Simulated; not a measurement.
## AlGaP2 (zincblende [001] superlattice) (P-4m2): a band-gap study from LDA to G0W0 at the band limit

Aim: a best estimate of the quasiparticle gap of AlGaP2 (zincblende [001] superlattice) (P-4m2), with each correction and its cost laid out.

Calculated with an electronic-structure code; density functionals, hybrids, G0W0, plane waves, PAW.

This is a report of a sequence of runs, with most program output left out.

The structure was built from a prototype and need not be the compound's stable phase.

## 1. Starting point

It takes space group P-4m2 (No. 115, tetragonal). The conventional cell has a = 3.832 Å, b = 3.832 Å, c = 5.405 Å, α = 90.00°, β = 90.00°, γ = 90.00°. Nearest to Ga lie 4 P at 2.34 Å. Nearest to P lie 2 Ga at 2.34 Å and 2 Al at 2.35 Å. Al has 4 P at 2.35 Å nearest. It derives from GaP. Farther neighbours are not listed.

The structure was relaxed with LDA. The runs that relaxed it are not among those shown. The default PAW set here is soft_2. Its files were made with PBE.

## 2. LDA bands

The cheap functional maps the bands first; the places of the edges decide which points the dearer methods must see.

This step: DFT, LDA, plane waves, PAW.

File input.yaml:

```yaml
crystal:
  lattice:
    - [3.8317978724, 0.0, 0.0]
    - [0.0, 3.8317970841, 0.0]
    - [0.0, 0.0, 5.4048412169]
  atoms:
    - { symbol: Ga, position: [0.0, 0.0, 0.124988612] }
    - { symbol: P, position: [0.5, 0.0, 0.3742376891] }
    - { symbol: Al, position: [0.5, 0.5, 0.6249884889] }
    - { symbol: P, position: [0.0, 0.5, 0.8757393448] }
kpoints:
  mp_grid: { grid: [6, 6, 4] }
  band_path:
    path:
      - [[0.0, 0.0, 0.0], [0.0, 0.5, 0.0], [0.5, 0.5, 0.0], [0.0, 0.0, 0.0], [0.0, 0.0, 0.5], [0.0, 0.5, 0.5], [0.5, 0.5, 0.5], [0.0, 0.0, 0.5]]
      - [[0.0, 0.5, 0.0], [0.0, 0.5, 0.5]]
      - [[0.5, 0.5, 0.0], [0.5, 0.5, 0.5]]
    npoints: 10
hamiltonian:
  xc: lda
scf:
  occupations: { method: fermi_dirac, width: 0.02 }
  n_extra_bands: 5
output:
  eigenvalues: true
  write_density: true
  write_potential: true
  elf: true
  volumetric_format: npy
```

Command:

```bash
$ dft run input.yaml --threads 3 --pin off --max-ram 92160MiB --backend cuda --events-out ev --progress --plain --runs-dir out --devices 1 --max-vram 13GiB  # rebuilt from the run's record
```

Elapsed: 5 s, on 1 × NVIDIA H100 80GB HBM3 (shared by 6 runs) with 3 threads of AMD EPYC 7R13 (Zen 3), shared host; peak memory 0.92 GiB; 6 s of CPU time.

Numbers from this step:

```
filled bands         : 13
gap                  : 1.419 eV
valence top at       : Γ
conduction bottom at : k = (0.450, 0.450, 0.000)
least direct gap     : 1.489 eV
```

The gap is indirect, with the least direct gap 0.07 eV higher.

The electronic bands at the labelled points (eV, zero at the top of the highest nominally filled band):

```
    point  band 10  band 11  band 12  band 13  band 14  band 15  band 16  band 17
        Γ    -2.48    -0.04     0.00     0.00     1.49     1.73     2.81     4.14
  halfway    -2.48    -2.07    -1.23    -0.22     2.13     3.60     4.40     4.62
        X    -3.26    -3.20    -1.08    -1.05     3.28     3.45     5.74     5.94
  halfway    -2.91    -2.86    -2.39    -2.25     2.66     2.86     3.33     3.90
        M    -2.51    -2.47    -2.47    -2.41     1.43     1.43     1.52     2.47
  halfway    -3.25    -3.25    -1.53    -1.53     2.35     3.73     4.38     5.54
        Γ    -2.48    -0.04     0.00     0.00     1.49     1.73     2.81     4.14
  halfway    -2.24    -1.31    -0.57    -0.57     1.59     2.48     3.45     3.92
        Z    -1.69    -1.69    -1.39    -1.39     2.17     2.51     3.83     3.86
  halfway    -1.53    -1.42    -1.40    -1.17     2.69     3.32     4.54     4.74
        R    -1.00    -0.99    -0.95    -0.91     1.67     2.68     4.47     4.52
  halfway    -3.14    -2.86    -1.77    -1.76     3.41     4.03     4.16     4.35
        A    -3.63    -3.38    -3.25    -3.25     4.40     4.40     5.16     5.71
  halfway    -3.28    -3.18    -1.08    -1.00     3.16     3.59     5.77     5.90
        Z    -1.69    -1.69    -1.39    -1.39     2.17     2.51     3.83     3.86
jump to X    -3.26    -3.20    -1.08    -1.05     3.28     3.45     5.74     5.94
  halfway    -2.09    -2.02    -1.02    -1.02     2.73     3.37     4.58     4.73
        R    -1.00    -0.99    -0.95    -0.91     1.67     2.68     4.47     4.52
jump to M    -2.51    -2.47    -2.47    -2.41     1.43     1.43     1.52     2.47
  halfway    -3.12    -2.91    -2.91    -2.91     2.57     2.57     2.80     3.55
        A    -3.63    -3.38    -3.25    -3.25     4.40     4.40     5.16     5.71
```

Valence density in the ca plane at fractional y = 0.000, with atoms of Ga and P within 0.2 Å of it. It is the smooth field of the valence electrons, not physical close to the nuclei.

Ten steps, logarithmic in the rise over the least value, from '0' (0 e/Å³) to '9' (32 e/Å³), each cell a mean:
```
388521000000001
133211100000000
011222110000000
001222221000000
001220021100000
001221121000000
001222211000000
112221110000000
256311000000001
499620000000001
```
Columns run along c (5.4 Å), rows up along a (3.8 Å). Atoms in or near the plane, at fractional coordinates: Ga at (0.12, 0.00), P at (0.37, 0.50).

Electrostatic potential energy in the ca plane at fractional y = 0.000, with atoms of Ga and P within 0.2 Å of it. With pseudopotentials it is smooth inside the atoms' cores, unlike the true potential.

Ten even steps from '0' (-53 eV) to '9' (11 eV), each cell a mean:
```
555579999999998
765689999999999
988887789999999
999841158999999
999610028999999
999720038999999
999864479999999
877788899999999
655679999999998
555569999999997
```
Columns run along c (5.4 Å; values clipped at the 3rd and 97th percentile), rows up along a (3.8 Å). Atoms in or near the plane, at fractional coordinates: Ga at (0.12, 0.00), P at (0.37, 0.50).

## 3. LDA+SOC

Spin-orbit coupling can split or shift the edges; a non-collinear run measures by how much.

This step: DFT, LDA with spin-orbit coupling, plane waves, PAW.

input.yaml, the sections that differ from step 2:

```yaml
kpoints:
  mp_grid: { grid: [6, 6, 4] }
  band_path:
    path:
      - [0.0, 0.0, 0.0]
      - [0.0, 0.5, 0.0]
      - [0.5, 0.5, 0.0]
      - [0.0, 0.0, 0.5]
      - [0.0, 0.5, 0.5]
      - [0.5, 0.5, 0.5]
      - [0.45, 0.45, 0.0]
    npoints: 1
scf:
  occupations: { method: fixed }
  n_extra_bands: 10
magnetization:
  noncollinear: true
  spin_orbit: true
output:
  eigenvalues: true
# crystal, hamiltonian: as in step 2
```

Run time: 4.3 s. Hardware: 1 × NVIDIA H100 80GB HBM3 (shared by 6 runs) with 3 threads; peak memory 0.93 GiB.

This step gave:

```
gap                  : 1.392 eV
valence top at       : Γ
conduction bottom at : k = (0.450, 0.450, 0.000)
least direct gap     : 1.464 eV
```

The gap stands −0.03 eV against LDA.

## 4. HSE06

HSE06 mixes in a quarter of exact exchange at short range. Exchange couples all pairs of k points, which makes a full band path dear, so levels are read on the mesh and at chosen points.

This step: DFT, HSE06, plane waves, PAW.

input.yaml: that of step 3 with these lines changed.

```diff
@@ -11,3 +11,3 @@
 kpoints:
-  mp_grid: { grid: [6, 6, 4] }
+  mp_grid: { grid: [4, 4, 4] }
   band_path:
@@ -23,10 +23,11 @@
 hamiltonian:
-  xc: lda
+  xc: hse06
 scf:
   occupations: { method: fixed }
-  n_extra_bands: 10
-magnetization:
-  noncollinear: true
-  spin_orbit: true
+  n_extra_bands: 5
 output:
   eigenvalues: true
+  write_density: true
+  write_potential: true
+  elf: true
+  volumetric_format: npy
```

Run time: 13 s. Hardware: 1 × NVIDIA H100 80GB HBM3 (shared by 6 runs) with 3 threads; peak memory 1.4 GiB.

This step gave:

| Quantity | Value |
| --- | --- |
| gap | 2.240 eV |
| valence top at | Γ |
| conduction bottom at | M |
| least direct gap | 2.293 eV |

The gap stands +0.82 eV against LDA.

## 5. G0W0, 4×4×4 mesh, 59 empty bands, screening to 48 eV

Now the one-shot GW correction: screening in the RPA, then the self-energy of the levels asked for.

This step: G0W0 on LDA, plane waves, PAW.

File input.yaml:

```yaml
crystal:
  lattice:
    - [3.8317978724, 0.0, 0.0]
    - [0.0, 3.8317970841, 0.0]
    - [0.0, 0.0, 5.4048412169]
  atoms:
    - { symbol: Ga, position: [0.0, 0.0, 0.124988612] }
    - { symbol: P, position: [0.5, 0.0, 0.3742376891] }
    - { symbol: Al, position: [0.5, 0.5, 0.6249884889] }
    - { symbol: P, position: [0.0, 0.5, 0.8757393448] }
kpoints:
  mp_grid: { grid: [4, 4, 4] }
hamiltonian:
  xc: lda
scf:
  occupations: { method: fixed }
gw:
  n_empty_bands: 59
  ecut_chi: 48
  qp_bands: [v2, c2]
  qp_kpoints: band_edges
  screening: { model: contour_deformation }
```

Elapsed: 11 s, on 1 × NVIDIA H100 80GB HBM3 (shared by 6 runs) with 3 threads; peak memory 1 GiB; 12 s of CPU time.

This step gave:

* bands summed: 72
* RPA ε∞ on this mesh (eigenvalues): 10.28, 12.26, 12.26
* plane waves in the screening matrix: 59
* G0W0 gap on the mesh: 1.852 eV
* k of the valence top: 0, 0, 0
* k of the conduction bottom: -0.5, -0.5, 0
* starting gap on the mesh: 1.419 eV
* least direct G0W0 gap on the computed points: 1.909 eV

The gap on the mesh goes from 1.42 eV to 1.85 eV, a correction of +0.43 eV. Between the two edge states, bare exchange in place of the xc potential would open the gap by 5.80 eV, and correlation takes back 5.36 eV.

## 6. G0W0, 4×4×4 mesh, 236 empty bands, screening to 120 eV

Another rung: the empty bands reach about as high as the screening cutoff, so the two stay in balance.

input.yaml: that of step 5 with these lines changed.

```diff
@@ -17,4 +17,4 @@
 gw:
-  n_empty_bands: 59
-  ecut_chi: 48
+  n_empty_bands: 236
+  ecut_chi: 120.0
   qp_bands: [v2, c2]
```

Wall time 20 s (1 × NVIDIA H100 80GB HBM3 (shared by 6 runs) with 3 threads); peak memory 1.3 GiB.

Numbers from this step:

```yaml
bands_summed: 249
rpa_eps_infinity_on_this_mesh_eigenvalues: 10.10, 12.04, 12.04
plane_waves_in_the_screening_matrix: 229
q_points_in_the_mesh: 64
g0w0_gap_on_the_mesh: 2.098 eV
k_of_the_valence_top: 0, 0, 0
k_of_the_conduction_bottom: -0.5, -0.5, 0
starting_gap_on_the_mesh: 1.419 eV
z_at_the_valence_top: 0.7622
z_at_the_conduction_bottom: 0.7905
least_direct_g0w0_gap_on_the_computed_points: 2.156 eV
```

Against the run with 4×4×4 mesh, 59 empty bands, screening to 48 eV, the gap moves by +0.25 eV.

Limits: finite bands, cutoff and mesh; no spin-orbit coupling; coarse k mesh. v1 is the top filled band, c1 the lowest empty one. Levels before and after the correction, in eV, zero at the valence-band top of each column:

```
           conduction bottom  valence top
Kohn-Sham               1.42         0.00
     G0W0               2.10         0.00
```

```
                         level  occupation  energy (eV)
Kohn-Sham              Γ v2-v1           2        0.000
Kohn-Sham                 Γ c1           0        1.475
Kohn-Sham                 Γ c2           0        1.716
Kohn-Sham     (-0.5 -0.5 0) v2           2       -2.476
Kohn-Sham     (-0.5 -0.5 0) v1           2       -2.412
Kohn-Sham  (-0.5 -0.5 0) c1-c2           0        1.419
     G0W0              Γ v2-v1           2        0.000
     G0W0                 Γ c1           0        2.156
     G0W0                 Γ c2           0        2.606
     G0W0     (-0.5 -0.5 0) v2           2       -2.542
     G0W0     (-0.5 -0.5 0) v1           2       -2.520
     G0W0  (-0.5 -0.5 0) c1-c2           0        2.098
```

How the two edges are built up, in eV (the quasiparticle level is the starting level plus Σx plus Σc less Vxc):

```
      run               edge  start      Σx     Σc     Vxc     Z    QP
 72 bands        valence top   6.12  -16.68   1.85  -14.89  0.77  6.18
 72 bands  conduction bottom   7.54   -6.21  -3.52  -10.22  0.79  8.03
249 bands        valence top   6.12  -16.68   1.35  -14.89  0.76  5.69
249 bands  conduction bottom   7.54   -6.21  -3.76  -10.22  0.79  7.79
```

## 7. The ladder

Times are wall times on 1 × NVIDIA H100 80GB HBM3 (shared by 6 runs) with 3 threads of AMD EPYC 7R13 (Zen 3), shared host, good to a factor of about two. G0W0 rows are gaps on the mesh, lowered by the amount that the mesh misses the start's edges, a rough step that assumes the same correction there.

```
                     level  gap (eV)  least direct gap (eV)   time
                       LDA      1.42                   1.49    5 s
                   LDA+SOC      1.39                   1.46  4.3 s
                     HSE06      2.24                   2.29   13 s
 G0W0@LDA (59 empty bands)      1.85                      -   11 s
G0W0@LDA (236 empty bands)      2.10                      -   20 s
```

## 8. Adding up the best estimate

```
                                                                   term      eV  running total (eV)
                                             G0W0 on the mesh, top rung   2.098               2.098
to the limit, by a line in one over the bands through the two top rungs  +0.100               2.198
                                            spin-orbit change, from LDA  −0.026               2.172
```

## 9. Outcome

| Property | Result |
| --- | --- |
| LDA gap | 1.42 eV, indirect |
| HSE06 | 2.24 eV |
| G0W0, top rung on the mesh | 2.10 eV |
| best estimate, G0W0@LDA with spin-orbit change | 2.17 eV |
| GW settings of the top rung | 4×4×4 mesh, 236 empty bands, screening to 120 eV |
| known limits | one-shot GW, static lattice; one k mesh, untested; coarse k mesh |

What this shows: The best estimate for G0W0@LDA is 2.17 eV, indirect by LDA+SOC, against 1.39 eV at the start (both with spin-orbit coupling). The limit rests on the two highest rungs, unchecked by another pair. Among the functionals HSE06 comes nearest: +0.04 eV from the estimate without its spin-orbit term (2.20 eV). All runs took 54 s, 58 % of it in G0W0. The 4×4×4 mesh is coarse for this cell (its supercell is 15 Å along the shortest edge). The RPA ε∞ on it, from the LDA start, is 10.10 and 12.04; such meshes misread the long-range screening, most where the gap is narrow.

[Paths, hosts, dates, memory and timing lines, banners, echoed tables and standing remarks are left out of the program output.]

[Logs are printed without paths, hosts, clocks, repeated set-up lines and the standing remarks that a program may print on its own settings, such as how far it seeks lower states.]

[Runs of the session that timed out or met a known fault of the program may be left out.]

[Cells called generated may have been cut or substituted from an entry of the Crystallography Open Database or the Materials Project.]

[Hosts, paths, dates, database ids (printed as entryN), source tags and the programs' standing remarks are cut or masked in the printed files.]
